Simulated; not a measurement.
**Cl on Pd(111): change of the work function**

Wanted: Δφ(θ) for Cl/Pd(111), starting from the fcc site.

Main program and level: unnamed code; plane-wave DFT, PBE, built-in PAW, in the first sound run; inputs show where later runs differ.

Report form: the programs' logs are mostly left out.

## 1. Set-up

The cell holds 4 atoms: 4 Pd. Cell: a = 2.751 Å, b = 2.751 Å, c = 24.738 Å, α = 90.0°, β = 90.0°, γ = 60.0°. Vacuum lies along c.

## 2. The clean slab

The bare slab comes first, as the zero from which every change is counted. The two lowest layers are held at bulk places and the upper ones relax. The dipole correction removes the false field that a one-sided slab makes across the periodic vacuum, so each face gets a flat vacuum level of its own.

Input file input.yaml:

```yaml
crystal:
  lattice:
    - [2.7506453788, 0.0, 0.0]
    - [1.3753226894, 2.3821287749, 0.0]
    - [0.0, 0.0, 24.7376776414]
  atoms:
    - { symbol: Pd, position: [0.0, 0.0, 0.3638174986] }
    - { symbol: Pd, position: [0.3333333333, 0.3333333333, 0.4546058329] }
    - { symbol: Pd, position: [0.6666666667, 0.6666666667, 0.5453941671] }
    - { symbol: Pd, position: [0.0, 0.0, 0.6361825014] }
kpoints:
  mp_grid: { grid: [12, 12, 1] }
hamiltonian:
  xc: pbe
scf:
  occupations: { method: fermi_dirac, width: 0.1 }
  convergence: { dr2_threshold: 1.0e-08 }
efield:
  axis: 3
  dipole_correction: true
  ramp_position: 0.97
  ramp_width: 0.06
relax:
  f_tol: 0.02
  max_steps: 60
  constraints: [{ sites: [0, 1] }]
output:
  write_potential: true
  write_density: true
  volumetric_format: npy
```

Started as:

```sh
dft run input.yaml --threads 4 --pin off --max-ram 12288MiB --backend cpu --events-out ev --progress --plain --runs-dir out
```

Run time: 10 s. Hardware: 4 threads of Arm Neoverse V2, shared host; peak memory 0.42 GiB.

The steps of the relaxation:

```
step  energy less that of the first step (eV)  largest force component (eV/Å)
   1                                   0.0000                          0.3166
   2                                  -0.0129                          0.1195
   3                                  -0.0149                          0.0100
```

The run keeps the 6 symmetry operations that it works with, so distortions that break them were not tested.

The atoms that moved most (Å):

```
atom     dx     dy     dz  length
 Pd4  0.000  0.000  0.106   0.106
 Pd3  0.000  0.000  0.048   0.048
```

The relaxed structure:

```cif
data_structure
_symmetry_space_group_name_H-M 'P 1'
_symmetry_Int_Tables_number 1
_cell_length_a 2.7506
_cell_length_b 2.7506
_cell_length_c 24.7377
_cell_angle_alpha 90.000
_cell_angle_beta 90.000
_cell_angle_gamma 60.000
_cell_volume 162.09
loop_
_atom_site_label
_atom_site_type_symbol
_atom_site_fract_x
_atom_site_fract_y
_atom_site_fract_z
_atom_site_occupancy
Pd1 Pd 0.00000 0.00000 0.36382 1
Pd2 Pd 0.33333 0.33333 0.45461 1
Pd3 Pd 0.66667 0.66667 0.54734 1
Pd4 Pd 0.00000 0.00000 0.64047 1
```

This step gave:

| Property | Result |
| --- | --- |
| energy at zero smearing | -27890.2994 eV |
| work function, upper face | 5.268 eV |
| dipole along the normal | -7.03e-4 e·Å |

Running mean over 2.246 Å of the planar mean; the ramp of the sawtooth is left out. Electron's electrostatic potential energy less the Fermi level against z:

```
z (Å)  electron's electrostatic potential energy less the Fermi level (eV)
  3.5                                                                 5.25
  4.0                                                                 5.25
  4.5                                                                 5.25
  5.0                                                                 5.25
  5.5                                                                 5.23
  6.0                                                                 5.19
  6.5                                                                 5.04
  7.0                                                                 4.40
  7.5                                                                 1.79
  8.0                                                                -3.11
  8.5                                                                -7.03
  9.0                                                                -8.25
  9.5                                                                -8.43
 10.0                                                                -8.48
 10.5                                                                -8.52
 11.0                                                                -8.56
 11.5                                                                -8.51
 12.0                                                                -8.24
 12.5                                                                -8.12
 13.0                                                                -8.35
 13.5                                                                -8.50
 14.0                                                                -8.28
 14.5                                                                -7.92
 15.0                                                                -7.94
 15.5                                                                -8.20
 16.0                                                                -8.01
 16.5                                                                -6.08
 17.0                                                                -1.45
 17.5                                                                 2.94
 18.0                                                                 4.73
 18.5                                                                 5.13
 19.0                                                                 5.23
 19.5                                                                 5.26
 20.0                                                                 5.27
 20.5                                                                 5.27
 21.0                                                                 5.27
 21.5                                                                 5.27
```

The relaxation took 3 steps and lowered the energy by 0.015 eV; the largest force on the free atoms ends at 0.010 eV/Å.

The work function of the upper face is 5.27 eV.

## 3. Adsorbate added, k-mesh 4×4×1, coverage 0.111 ML

System of this step: Cl/Pd(111). The cell holds 37 atoms: 36 Pd and 1 Cl. Cell: a = 8.252 Å, b = 8.252 Å, c = 26.814 Å, α = 90.0°, β = 90.0°, γ = 60.0°. Vacuum lies along c.

The clean slab as it ended is repeated in the plane and the adsorbate is set on one face; the cell's size fixes the coverage, and the k-mesh shrinks with it to keep the sampling density about even. Adsorbate and upper layers relax, since the dipole depends on the height.

Input file input.yaml:

```yaml
crystal:
  lattice:
    - [8.2519361365, 0.0, 0.0]
    - [4.1259680682, 7.1463863246, 0.0]
    - [0.0, 0.0, 26.8137506125]
  atoms:
    - { symbol: Pd, position: [0.0, 0.0, 0.33564868] }
    - { symbol: Pd, position: [0.1111111111, 0.1111111111, 0.4194076655] }
    - { symbol: Pd, position: [0.2222222222, 0.2222222222, 0.5049604933] }
    - { symbol: Pd, position: [0.0, 0.0, 0.5908766921] }
    - { symbol: Pd, position: [0.0, 0.3333333333, 0.33564868] }
    - { symbol: Pd, position: [0.1111111111, 0.4444444444, 0.4194076655] }
    - { symbol: Pd, position: [0.2222222222, 0.5555555556, 0.5049604933] }
    - { symbol: Pd, position: [0.0, 0.3333333333, 0.5908766921] }
[... 25 atom lines left out ...]
    - { symbol: Pd, position: [0.7777777778, 0.7777777778, 0.4194076655] }
    - { symbol: Pd, position: [0.8888888889, 0.8888888889, 0.5049604933] }
    - { symbol: Pd, position: [0.6666666667, 0.6666666667, 0.5908766921] }
    - { symbol: Cl, position: [0.1111111111, 0.1111111111, 0.66435132] }
kpoints:
  mp_grid: { grid: [4, 4, 1] }
hamiltonian:
  xc: pbe
scf:
  occupations: { method: fermi_dirac, width: 0.1 }
  convergence: { dr2_threshold: 1.0e-08 }
efield:
  axis: 3
  dipole_correction: true
  ramp_position: 0.97
  ramp_width: 0.06
relax:
  f_tol: 0.02
  max_steps: 60
  constraints:
    - { sites: [0, 1, 4, 5, 8, 9, 12, 13, 16, 17, 20, 21, 24, 25, 28, 29, 32, 33] }
output:
  bader: true
  write_potential: true
  write_density: true
  volumetric_format: npy
```

Run time: 11 min. Hardware: 4 threads; peak memory 10 GiB.

This run has no spin polarisation although its electron count is odd.

Relaxation path:

```
step  energy less that of the first step (eV)  largest force component (eV/Å)
   1                                   0.0000                          0.4474
   2                                  -0.0691                          0.3687
   3                                  -0.0831                          0.1095
   4                                  -0.0842                          0.0041
```

Forces are held to the 6 operations that the run works with; a distortion that breaks them can't arise in this run.

The atoms that moved most (Å):

```
atom      dx      dy      dz  length
Cl37   0.000   0.000  -0.121   0.121
 Pd8   0.000   0.052   0.027   0.059
Pd16   0.045  -0.026   0.027   0.059
 Pd4  -0.045  -0.026   0.027   0.059
Pd20   0.014   0.008  -0.019   0.025
Pd32  -0.014   0.008  -0.019   0.025
Pd24   0.000  -0.016  -0.019   0.025
Pd35   0.009   0.005   0.022   0.025
```

The relaxed structure:

```xyz
37
Lattice="8.2519 0.0000 0.0000 4.1260 7.1464 0.0000 0.0000 0.0000 26.8138" Properties=species:S:1:pos:R:3
Pd    0.0000    0.0000    9.0000
Pd    1.3753    0.7940   11.2459
Pd    2.7495    1.5874   13.5362
Pd   -0.0451   -0.0260   15.8710
Pd    1.3753    2.3821    9.0000
Pd    2.7506    3.1762   11.2459
Pd    4.1247    3.9710   13.5291
Pd    1.3753    2.4342   15.8710
Pd    2.7506    4.7643    9.0000
Pd    4.1260    5.5583   11.2459
Pd    5.5013    6.3536   13.5362
Pd    2.7505    4.7644   15.8483
Pd    2.7506    0.0000    9.0000
Pd    4.1260    0.7940   11.2459
Pd    5.5013    1.5866   13.5291
Pd    2.7957   -0.0260   15.8710
Pd    4.1260    2.3821    9.0000
Pd    5.5013    3.1762   11.2459
Pd    6.8779    3.9710   13.5291
Pd    4.1401    2.3903   15.8249
Pd    5.5013    4.7643    9.0000
Pd    6.8766    5.5583   11.2459
Pd    8.2428    6.3576   13.5623
Pd    5.5013    4.7479   15.8249
Pd    5.5013    0.0000    9.0000
Pd    6.8766    0.7940   11.2459
Pd    8.2531    1.5874   13.5362
Pd    5.5013   -0.0002   15.8483
Pd    6.8766    2.3821    9.0000
Pd    8.2519    3.1762   11.2459
Pd    9.6273    3.9597   13.5623
Pd    6.8624    2.3903   15.8249
Pd    8.2519    4.7643    9.0000
Pd    9.6273    5.5583   11.2459
Pd   11.0117    6.3576   13.5623
Pd    8.2521    4.7644   15.8483
Cl    1.3753    0.7940   17.6926
```

Numbers from this step:

| Item | Value |
| --- | --- |
| energy at zero smearing | -252093.7213 eV |
| work function, upper face | 5.349 eV |
| work function, lower face | 5.243 eV |
| dipole along the normal | -0.03453 e·Å |
| step between the vacuum levels | 0.1059 eV |

Running mean over 2.246 Å of the planar mean; the ramp of the sawtooth is left out. The electron's electrostatic potential energy less the Fermi level by z:

```
z (Å)  electron's electrostatic potential energy less the Fermi level (eV)
    4                                                                 5.24
    5                                                                 5.24
    6                                                                 5.19
    7                                                                 4.40
    8                                                                -3.11
    9                                                                -8.25
   10                                                                -8.48
   11                                                                -8.56
   12                                                                -8.23
   13                                                                -8.34
   14                                                                -8.30
   15                                                                -7.98
   16                                                                -8.23
   17                                                                -2.43
   18                                                                 3.70
   19                                                                 4.91
   20                                                                 5.33
   21                                                                 5.35
   22                                                                 5.35
   23                                                                 5.35
```

The relaxation took 4 steps and lowered the energy by 0.084 eV; the largest force on the free atoms ends at 0.0041 eV/Å.

The covered face has 5.35 eV, +0.08 eV against the clean one; the bare back face has moved by -0.01 eV, a measure of how thin the slab is.

(Continued in part 2 of 3.)

[Logs are printed without paths, hosts, clocks, repeated set-up lines and the standing remarks that a program may print on its own settings, such as how far it seeks lower states.]

[Hosts, paths, dates, database ids (printed as entryN), source tags and the programs' standing remarks are cut or masked in the printed files.]

[Maps of the electrostatic potential energy from the program leave out the sawtooth potential of an applied field or a dipole correction, so their vacuum need not be flat; planar profiles and work functions include it.]
